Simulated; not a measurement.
```xyz
20
Lattice="5.760 0.000 0.000 0.000 5.760 0.000 0.000 0.000 23.204" Properties=species:S:1:pos:R:3 subject="Simulated STM of Cr(100)-p(2x2)-Bi surface alloy" method="plane-wave DFT, PBE, built-in PAW; Tersoff-Hamann images (and 2 further levels or steps)" program="unnamed code" settings_of_one_run="cutoff 420 eV, 10×10×1 k-mesh, Fermi-Dirac occupations, smearing width 0.05 eV, collinear spin, surface Cr(100)-p(2x2)-Bi surface alloy, biases (-0.3, -1, -2, 0.3, 1, 2) V, heights (2.5, 4) Å, PAW set soft 2, starting moments on Cr, summing to 6 μB" cost="4 runs, 22 min in all on 4 threads of Intel Xeon Platinum 8375C at 2.90GHz (Ice Lake), shared host (the runs of this entry)" notes="The run is spin-polarised, with a total moment of 12.32 μB a cell (absolute 39.61). The program’s warnings: moment headroom below auto and xc potential rough in thin density. The in-plane cell was held at the value typed in, not relaxed. Spin-orbit coupling is left out, which matters for the bands of elements this heavy." work_function="3.76 eV" filled_states_sample_bias_minus_0p3_v_setpoint_the_mean_density_at_2p5_a="corrugation 0.37 Å, highest over Bi" filled_states_sample_bias_minus_0p3_v_setpoint_the_mean_density_at_4_a="corrugation 0.11 Å, highest over Bi" filled_states_sample_bias_minus_1_v_setpoint_the_mean_density_at_2p5_a="corrugation 0.53 Å, highest over Bi" filled_states_sample_bias_minus_1_v_setpoint_the_mean_density_at_4_a="corrugation 0.25 Å, highest over Bi" filled_states_sample_bias_minus_2_v_setpoint_the_mean_density_at_2p5_a="corrugation 0.62 Å, highest over Bi" filled_states_sample_bias_minus_2_v_setpoint_the_mean_density_at_4_a="corrugation 0.32 Å, highest over Bi" empty_states_sample_bias_plus_0p3_v_setpoint_the_mean_density_at_2p5_a="corrugation 0.95 Å, highest over Bi" empty_states_sample_bias_plus_0p3_v_setpoint_the_mean_density_at_4_a="corrugation 0.72 Å, highest over Bi" empty_states_sample_bias_plus_1_v_setpoint_the_mean_density_at_2p5_a="corrugation 0.54 Å, highest over Bi" empty_states_sample_bias_plus_1_v_setpoint_the_mean_density_at_4_a="corrugation 0.32 Å, highest over Bi" empty_states_sample_bias_plus_2_v_setpoint_the_mean_density_at_2p5_a="corrugation 0.54 Å, highest over Bi" empty_states_sample_bias_plus_2_v_setpoint_the_mean_density_at_4_a="corrugation 0.41 Å, highest over Bi"
Cr    0.000    0.000    8.500
Cr    0.000    2.880    8.500
Cr    2.880    0.000    8.500
Cr    2.880    2.880    8.500
Cr    1.440    1.440    9.940
Cr    1.440    4.320    9.940
Cr    4.320    1.440    9.940
Cr    4.320    4.320    9.940
Cr    0.000    0.000   11.385
Cr    0.000    2.880   11.374
Cr    2.880    0.000   11.374
Cr    2.880    2.880   11.409
Cr    1.442    1.442   12.846
Cr    1.442    4.318   12.846
Cr    4.318    1.442   12.846
Cr    4.318    4.318   12.846
Cr    0.000    0.000   14.197
Cr    0.000    2.880   14.187
Cr    2.880    0.000   14.187
Bi    2.880    2.880   15.016
```

[Logs are printed without paths, hosts, clocks, repeated set-up lines and the standing remarks that a program may print on its own settings, such as how far it seeks lower states.]

[Hosts, paths, dates, database ids (printed as entryN), source tags and the programs' standing remarks are cut or masked in the printed files.]
